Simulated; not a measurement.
# Ba2N (R-3m): lattice stability ahead of a resistivity run, part 2 of 4

The plan: relax Ba2N (R-3m), check its phonons, and, if the lattice is stable, compute its Eliashberg function and ρ(T).

DFT PBEsol, scalar-relativistic, plane waves, PAW; PAW set soft_1.

So far. Step 3 (Relaxation): The largest force is now 0.0021 eV/Å and the largest stress component 0.033 GPa. Step 4 (Tight relaxation): The largest force is now 9.5e-5 eV/Å and the largest stress component 3.5e-4 GPa, small enough for phonons. The relaxed cell has a = 3.926, c = 22.472 Å (conventional setting).

## Step 5: Lattice stability: q 2×2×2, k 6×6×6

Couplings are defined for a stable lattice alone, so phonons come first.

Input file input.yaml:

```yaml
crystal:
  lattice:
    - [1.9630180704, 1.1333490113, 7.4907059149]
    - [-1.9630180704, 1.1333490113, 7.4907059149]
    - [0.0, -2.2666980227, 7.4907059149]
  atoms:
    - { symbol: Ba, position: [0.2675394075, 0.2675394075, 0.2675394075] }
    - { symbol: Ba, position: [0.7324605925, 0.7324605925, 0.7324605925] }
    - { symbol: "N", position: [0.0, 0.0, 0.0] }
kpoints:
  mp_grid: { grid: [6, 6, 6] }
hamiltonian:
  xc: pbesol
  pseudopotentials: { kind: paw, paw: { folder: soft_1 }, xc_functional: pbe }
scf:
  occupations: { method: methfessel_paxton, width: 0.2 }
output:
  eigenvalues: true
phonons:
  method: dfpt
  qmesh: [2, 2, 2]
  temperatures: { t_max: 1000, t_step: 50 }
  qpath:
    path:
      - [[0.0, 0.0, 0.0], [0.5, 0.5, 0.5], [0.81807207, 0.18192793, 0.5]]
      - [[0.5, -0.18192793, 0.18192793], [0.5, 0.0, 0.0], [0.0, 0.0, 0.0], [0.34096397, -0.34096397, 0.0]]
      - [[0.65903603, 0.0, 0.34096397], [0.5, 0.0, 0.5], [0.0, 0.0, 0.0]]
    npoints: 10
```

Started as:

```console
> dft run input.yaml --threads 4 --pin off --max-ram 12288MiB --backend cpu --events-out ev --progress --plain --runs-dir out
```

Numbers of over 12 decimals in the logs are rounded to 6 here.

The program printed:

```text
[...]
Crystal: 3 atoms, lattice volume = 99.991 Å³
Basis set: ecut = 420 eV, 1981 PW (Γ), exchange–correlation on 108×108×108 points (8 copies of the dense FFT grid, shifted against one another)
Bands: 17, of which v1, the nominal top of the filled ones, is band 13 counted from 1 (12 counted from 0)
Symmetry: 12 space group operations
k-points: 32 of 216
[...]
SCF iter   1: F=—  HF=-12105.810420 eV  |F-HF|=—  |Δ(HF+E_count)|=         —  Δρ=3.26e-2  dr2=1.08e0  ethr=3.10e-3  ⟨swp⟩=6.0  Hψ=2928  notcnv=0
[...]
SCF iter  12: F=-12105.594727 eV  HF=-12105.594727 eV  |F-HF|=7.28e-12  |Δ(HF+E_count)|=    0.00e0  S|Δr|=    0.00e0  Δρ=2.60e-8  dr2=1.21e-12  ethr=1.00e-12  ⟨swp⟩=5.3  Hψ=2336  notcnv=0
SCF 1 converged in 12 iterations: F = -12105.594727 eV  dr2 = 1.21e-12
[...]
phonons: the bands overlap, so this run is a metal and interpolates without the dipole-dipole term. If the crystal is really an insulator or semiconductor, its LO-TO splitting is missing
NSCF: frozen V_eff on 32 k-points
WARN: eigensolver did not converge in 5 slots of this pass, the one above among them; of largest residual over every band (k=12): 1 band(s) unlocked (lowest unlocked band 16, counted from 0; max residual 1.25e-3 eV among the unlocked bands, 1.25e-3 eV over every band); of lowest unlocked band (k=1): band 16
[...]
DFPT response loops at q = (0, 0, 0) (fractional): preconditioner auto → Kerker (q_TF=auto, 2.165 Å⁻¹) (partly filled bands, converged f_vac=0.000); β = 1.00, the filter's whole step (`scf.mixing.beta` (0.50) is not read by the response loops under this deck's `scf.mixing.preconditioner`; to damp them name `kerker` or `kerker_dos`, under which they read `scf.mixing.beta`, and type it under 1.00, their step now; both keys bind the ground state too); Broyden in place of MSR1
[...]
SCF converged after 12 iterations
Stability not checked: this state was not tested for a lower state beside it, because cold or Methfessel-Paxton smearing, or corrected tetrahedra, fill the levels in a way that the test cannot read (fill_not_monotonic; see scf.lower_state_search)
Free energy (F): -12105.594727 eV
[...]
Internal energy: -12105.587553 eV  (E = F + TS)
E sigma→0 (E₀):  -12105.592933 eV
Entropy (-TS):   -0.007174 eV (-2.391 meV/atom)
Fermi energy:    8.142741 eV
[...]
--- Band table (eV; the first three rows and the last of 32) ---
  k-point 0: bands = [... 9 lower, 5.2352, 6.0731, 6.0731, 6.7217, 9.7750, 10.1317, 10.6860, 10.6860]
  k-point 1: bands = [... 9 lower, 5.6028, 5.8899, 6.2052, 7.4810, 9.3151, 10.1056, 10.3949, 11.0975]
  k-point 2: bands = [... 9 lower, 5.7382, 6.3877, 6.4936, 8.0441, 8.6508, 10.0439, 10.5956, 11.0784]
  k-point 31: bands = [... 9 lower, 5.1473, 6.0780, 6.0780, 7.4830, 8.5845, 10.3288, 10.7390, 10.7390]
--- Phonons (Γ-DFPT): 4 representative perturbations + reference (Σ response iterations 13) ---
  ASR residual: 2.300e-5 → 0.000e0 eV/Å²; symmetrization residual: 2.036e-6 eV/Å²
  ASR residual per site (eV/Å²): 3.54e-6 3.54e-6 2.30e-5
  Γ frequencies (cm⁻¹): 0.00 0.00 0.00 60.75 60.75 135.34 193.72 193.72 325.30
--- Phonons (arbitrary-q DFPT): 4 irreducible q on the 2×2×2 mesh ---
  q = [0.0000, 0.0000, 0.0000] (star 1, of the zone-centre solve; hermiticity 6.88e-7, symmetrization 1.56e-11): -0.00 -0.00 0.00 60.75 60.75 135.34 193.72 193.72 325.30
  q = [0.0000, 0.0000, -0.5000] (star 3, 6 solved perturbations on 68 of 216 k-point pairs; hermiticity 5.16e-7, symmetrization 1.42e-13): 61.17 69.69 72.15 80.50 115.61 127.70 176.26 180.58 335.64
  q = [0.0000, -0.5000, -0.5000] (star 3, 4 solved perturbations in 360 linear systems a pass and spin channel, the states on 112 of 216 k-point pairs; hermiticity 5.82e-7, symmetrization 1.59e-10): 60.02 70.60 73.57 76.87 120.64 126.91 177.19 178.86 319.88
[...]
sum rule: each row above includes the acoustic sum rule's correction from the zone centre's row sums; it moved no ω² by more than (0.67 cm⁻¹)²
  mesh force constants: q→R imaginary residual 1.49e-17; ASR residual 2.300e-5 → 0.000e0 eV/Å²; symmetrization residual 1.110e-15 eV/Å²
  interpolated dispersion: 73 rows × 9 modes
  density of states and harmonic sums: on the 18×18×18 q-mesh, interpolated from the force constants of a 2×2×2 supercell (no non-analytic term)
  largest difference from the sums on the solved wave vectors: F 6.06e-2 eV, S 9.15e-5 and C_V 3.08e-5 eV/K
  zero-point energy: 0.073194 eV/cell   skipped modes (ω ≤ 0): 15, of them read as no rigid motion or as one in doubt: 12 (1.646e-2 modes/cell left out, lowest -9.80 cm⁻¹)   left out of the sums: 1.89e-3 of the cell's modes: C_V's classical limit lies that fraction below 3 k_B per atom; for a crystal, a wire or a layer, F and S can be off by more, and a phonons.interpolated_qmesh denser along its periods is the remedy for the sampling
```

Wall time 2.4 min (4 threads of Arm Neoverse V1, shared host); peak memory 1.2 GiB.

Reading the cycles: dr2 is the Hartree energy of the density residual (eV), the measure of convergence; HF is the Harris–Foulkes estimate of the energy, which meets the free energy F at convergence.

Numbers from this step:

```yaml
zero_point_energy: 0.07319 eV/cell
share_of_imaginary_modes_in_the_plain_interpolation_between_solved_wavevectors: 0.0016
highest_frequency_solved_or_plainly_interpolated: 335.6 cm⁻¹
debye_temperature_second_moment: 288 K
```

Solved on the 2×2×2 mesh alone; all other wavevectors are interpolated. The phonon branches at the labelled points (cm⁻¹):

```tsv
point	branch 1	branch 2	branch 3	branch 4	branch 5	branch 6	branch 7	branch 8	branch 9
Γ	0	0	0	61	61	135	194	194	325
halfway	4	4	26	61	61	132	191	191	317
T	6	6	37	61	61	129	187	187	309
halfway	39	46	64	83	98	120	179	259	260
H2	72	73	79	108	111	115	180	257	266
jump to H0	72	73	79	108	111	115	180	257	266
halfway	70	74	75	93	114	122	178	214	311
L	61	70	72	80	116	128	176	181	336
halfway	25	36	68	72	98	124	188	244	291
Γ	0	0	0	61	61	135	194	194	325
halfway	33	49	66	89	100	122	185	265	273
S0	73	73	80	108	112	112	180	262	262
jump to S2	73	73	80	108	112	112	180	262	262
halfway	69	72	74	88	118	123	179	209	302
F	60	71	74	77	121	127	177	179	320
halfway	28	36	68	70	99	124	190	241	286
Γ	0	0	0	61	61	135	194	194	325
```

The phonon branches as a text plot (rows in cm⁻¹; labels by their first letter):

```
    328 |*                 *****      ***                       *
    314 | ****            *     *    *   *           *****     *
    300 |     **                 * **     *         *     *   *
    285 |       *   **  **        *        * ****  *       ***
    271 |        * *  **                    *     *
    256 |         *    *                   * *   **
    242 |        * **** **        **          ***           **
    228 |       *                *  *     *        *       *  *
    213 |                 *     *    *   *          *     *    *
    199 |*    **           *   *     *****               *   ****
    184 | *********   ***** *********     *******************
    170 |          ***     ***                        **
    156 |
    141 |*                            ***                       *
    127 | ************    ************   *****      ************
    112 |           **************           ********    ***
     98 |         *****  **       *        *****  **        *
     84 |       ****  **** ******* **     ***   *** ******** **
     69 |     ************************  *** *********************
     55 |****** ** **        ****  ** *** *****       *****  ** *
     40 |   **** ***            ***  *   * * *             **  *
     26 | **  ***                 ***   * ***               ***
     12 |*  ****                   * *  ***                  ****
     -3 |***                        ******                     **
         Γ   T        H|H    L        Γ          S|S   F        Γ
```

Lowest modes at the softest wavevector of the mesh. The modes at q = (0.500, 0.500, 0.500) (shares of kinetic energy by element, %):

```tsv
mode	frequency (cm⁻¹)	Ba %	N %
1	5.5	95	5
2	5.5	95	5
3	37.4	96	4
4	60.9	100	0
5	60.9	100	0
6	128.8	100	0
```

Displacements in mode 2 (5.5 cm⁻¹), the largest set to 1, in the home cell (x, y, z of the real part, then of the imaginary part):
```
Ba1 -1.00  0.63  0.00  0.07  0.12  0.00
Ba2  1.00 -0.63  0.00 -0.07 -0.12  0.00
N3   0.99 -0.62  0.00 -0.07 -0.11  0.00
```

Displacements in mode 4 (60.9 cm⁻¹), the largest set to 1, in the home cell:
```
Ba1 1.00 0.11 0.00
Ba2 1.00 0.11 0.00
N3  0.00 0.00 0.00
```

The modes has structure finer than the step of the table below, so its rows give means over 10 cm⁻¹, whole bins alone (the curve runs from -19.9 to 355 cm⁻¹). Peaks (cm⁻¹: height): Ba 72.0: 0.135, 121.5: 0.107; N 178.1: 0.0872, 239.3: 0.0217, 288.8: 0.0267.

Phonopy on the run's constants, 17x17x17 mesh, Gaussian sigma 2.7 cm⁻¹. The modes by wavenumber; means over each step; values in 1/cm⁻¹/cell:

```tsv
wavenumber (cm⁻¹)	Ba	N
-10	0.00102	5.2e-5
0	0.00166	8.3e-5
10	0.00627	3.2e-4
20	0.0145	7.2e-4
30	0.0240	0.00117
40	0.0274	0.00132
50	0.0348	0.00138
60	0.0660	0.00132
70	0.116	0.00179
80	0.0653	9.6e-4
90	0.0376	5.3e-4
100	0.0281	2.2e-4
110	0.0478	2.2e-4
120	0.0886	2.3e-4
130	0.0289	1.1e-4
140	7.9e-4	2.7e-6
150	0	0
160	0	5.5e-7
170	3.1e-4	0.00964
180	0.00262	0.0671
190	0.00147	0.0297
200	4.5e-4	0.0100
210	4.9e-4	0.0115
220	5.2e-4	0.0126
230	6.5e-4	0.0168
240	7.9e-4	0.0208
250	3.8e-4	0.0107
260	1.3e-4	0.00353
270	1.8e-4	0.00581
280	5.3e-4	0.0177
290	6.8e-4	0.0239
300	5.0e-4	0.0184
310	3.9e-4	0.0154
320	2.4e-4	0.0112
330	7.3e-5	0.00436
340	4.8e-6	3.6e-4
```

No LO-TO term; unit eigenvectors of the mass-weighted matrix. Modes at Γ, with each element's share of the kinetic energy:

```tsv
mode	frequency (cm⁻¹)	symmetry	Ba %	N %
1	0.0	unnamed	95	5
2	0.0	unnamed	95	5
3	0.0	unnamed	95	5
4	60.8	Eg	100	0
5	60.8	Eg	100	0
6	135.3	A1g	100	0
7	193.7	Eu	5	95
8	193.7	Eu	5	95
9	325.3	A2u	5	95
```

Displacements in mode 4 (60.8 cm⁻¹), the largest set to 1:
```
Ba1 -1.00 -0.19  0.00
Ba2  1.00  0.19  0.00
N3   0.00  0.00  0.00
```

Displacements in mode 8 (193.7 cm⁻¹), the largest set to 1:
```
Ba1 -0.05 -0.01  0.00
Ba2 -0.05 -0.01  0.00
N3   1.00  0.12  0.00
```

Among the solved wavevectors the lowest mode, translations apart, is 5.5 cm⁻¹, so these are real on this k mesh.

## Step 6: Coupling and resistivity: q 2×2×2, k 6×6×6, scattering 8×8×8

A first run on coarse meshes.

Changes to input.yaml since step 5:

```diff
@@ -28 +28,6 @@
     npoints: 10
+  electrical_resistivity:
+    mesh: [8, 8, 8]
+    temperatures: [20.0, 50.0, 77.0, 100.0, 150.0, 200.0, 300.0, 400.0, 600.0, 800.0]
+  superconductivity: { mesh: [8, 8, 8], eliashberg_equations: false }
+  electron_occupations: "off"
```

The program printed:

```text
[the first part of the log is left out]
  E_hartree    = 466.112841
  E_xc         = -451.659406
  E_vxc        = -331.073294  (∫ρ·V_xc dr)
  E_paw        = -10343.521853  (= ΣΔE_a)
  E_vpaw       = -105.641190  (= ΣTr[D̂ρ^β])
  E_aug_tail   = 0.000791  (compensation charges beyond the density's cutoff)
  E_ewald      = -1179.515362
  E_core_change = 0.330974  (= ΣΔE_core)
  E_smearing   = -0.007174  (= −TS)
  E_closure    = 0.000000  (closes the sum)
  Σ components = -12105.594727   (vs F -12105.594727, Δ=0.00e0)
--- Band table (eV; the first three rows and the last of 32) ---
  k-point 0: bands = ["-19.8920", "-19.6928", "-6.5345", "-4.5736", "-4.5736", "-4.5382", "-4.4539", "-4.4539", "-2.7883", "5.2352", "6.0731", "6.0731", "6.7217", "9.7750", "10.1317", "10.6860", "10.6860"]
  k-point 1: bands = ["-19.8435", "-19.6681", "-6.4957", "-5.0098", "-4.7821", "-4.6943", "-4.5102", "-4.4826", "-2.6527", "5.6028", "5.8899", "6.2052", "7.4810", "9.3151", "10.1056", "10.3949", "11.0975"]
  k-point 2: bands = ["-19.7371", "-19.6250", "-6.6054", "-5.5673", "-5.0705", "-4.8901", "-4.5751", "-4.5738", "-2.7199", "5.7382", "6.3877", "6.4936", "8.0441", "8.6508", "10.0439", "10.5956", "11.0784"]
  k-point 31: bands = ["-19.8880", "-19.6971", "-6.4858", "-4.6527", "-4.5700", "-4.5700", "-4.4578", "-4.4578", "-2.7263", "5.1473", "6.0780", "6.0780", "7.4830", "8.5845", "10.3288", "10.7390", "10.7390"]
--- Phonons (Γ-DFPT): 4 representative perturbations + reference (Σ response iterations 16) ---
  ASR residual: 1.719e-5 → 0.000e0 eV/Å²; symmetrization residual: 1.783e-7 eV/Å²
  ASR residual per site (eV/Å²): 5.80e-6 5.80e-6 1.72e-5
  Γ frequencies (cm⁻¹): 0.00 0.00 0.00 60.75 60.75 135.34 193.72 193.72 325.30
--- Phonons (arbitrary-q DFPT): 4 irreducible q on the 2×2×2 mesh ---
  q = [0.0000, 0.0000, 0.0000] (star 1, of the zone-centre solve; hermiticity 6.02e-8, symmetrization 1.56e-11): -0.00 -0.00 0.00 60.75 60.75 135.34 193.72 193.72 325.30
  q = [0.0000, 0.0000, -0.5000] (star 3, 6 solved perturbations on 68 of 216 k-point pairs; hermiticity 2.76e-8, symmetrization 1.27e-13): 61.17 69.69 72.15 80.50 115.61 127.70 176.26 180.58 335.65
  q = [0.0000, -0.5000, -0.5000] (star 3, 4 solved perturbations in 360 linear systems a pass and spin channel, the states on 112 of 216 k-point pairs; hermiticity 3.96e-8, symmetrization 1.52e-10): 60.02 70.60 73.57 76.87 120.64 126.91 177.19 178.86 319.88
  q = [-0.5000, -0.5000, -0.5000] (star 1, 4 solved perturbations in 200 linear systems a pass and spin channel, the states on 68 of 216 k-point pairs; hermiticity 6.30e-8, symmetrization 2.03e-10): 5.52 5.52 37.38 60.85 60.85 128.81 187.41 187.41 308.66
  sum rule: each row above includes the acoustic sum rule's correction from the zone centre's row sums; it moved no ω² by more than (0.58 cm⁻¹)²
  mesh force constants: q→R imaginary residual 1.49e-17; ASR residual 1.719e-5 → 0.000e0 eV/Å²; symmetrization residual 8.882e-16 eV/Å²
  interpolated dispersion: 73 rows × 9 modes
  density of states and harmonic sums: on the 18×18×18 q-mesh, interpolated from the force constants of a 2×2×2 supercell (no non-analytic term)
  largest difference from the sums on the solved wave vectors: F 6.06e-2 eV, S 9.15e-5 and C_V 3.08e-5 eV/K
  zero-point energy: 0.073194 eV/cell   skipped modes (ω ≤ 0): 15, of them read as no rigid motion or as one in doubt: 12 (1.646e-2 modes/cell left out, lowest -9.80 cm⁻¹)   left out of the sums: 1.89e-3 of the cell's modes: C_V's classical limit lies that fraction below 3 k_B per atom; for a crystal, a wire or a layer, F and S can be off by more, and a phonons.interpolated_qmesh denser along its periods is the remedy for the sampling
Error: electrical resistivity: the mode of lowest frequency at the wavevector [0.0000, 0.0000, 0.1250] is imaginary, -8.69 cm⁻¹ (written negative): every mode at the wavevectors of the force constants' own supercell is real, and this one is interpolated between them; take force constants of more repeats (phonons.supercell, under dfpt phonons.qmesh), or, with a block electrical_resistivity or superconductivity, name a file of force constants under which the crystal is stable (phonons.electron_phonon_force_constants)
The harmonic force constants that this run solved are whole in <dir>
```

Run time: 2.8 min. Hardware: 4 threads; peak memory 1.2 GiB.

The run ended with an error.

The program's message: “electrical resistivity: the mode of lowest frequency at the wavevector [0.0000, 0.0000, 0.1250] is imaginary, -8.69 cm⁻¹ (written negative): every mode at the wavevectors of the force constants' own s …”

The run stops because a mode is imaginary on the scattering mesh, where no scattering rate is defined; denser k meshes, other smearings and, between solved wavevectors, finer q meshes show whether the instability is real.

[end of part 2 of 4]

[Logs are printed without paths, hosts, clocks, repeated set-up lines and the standing remarks that a program may print on its own settings, such as how far it seeks lower states.]

[Hosts, paths, dates, database ids (printed as entryN), source tags and the programs' standing remarks are cut or masked in the printed files.]
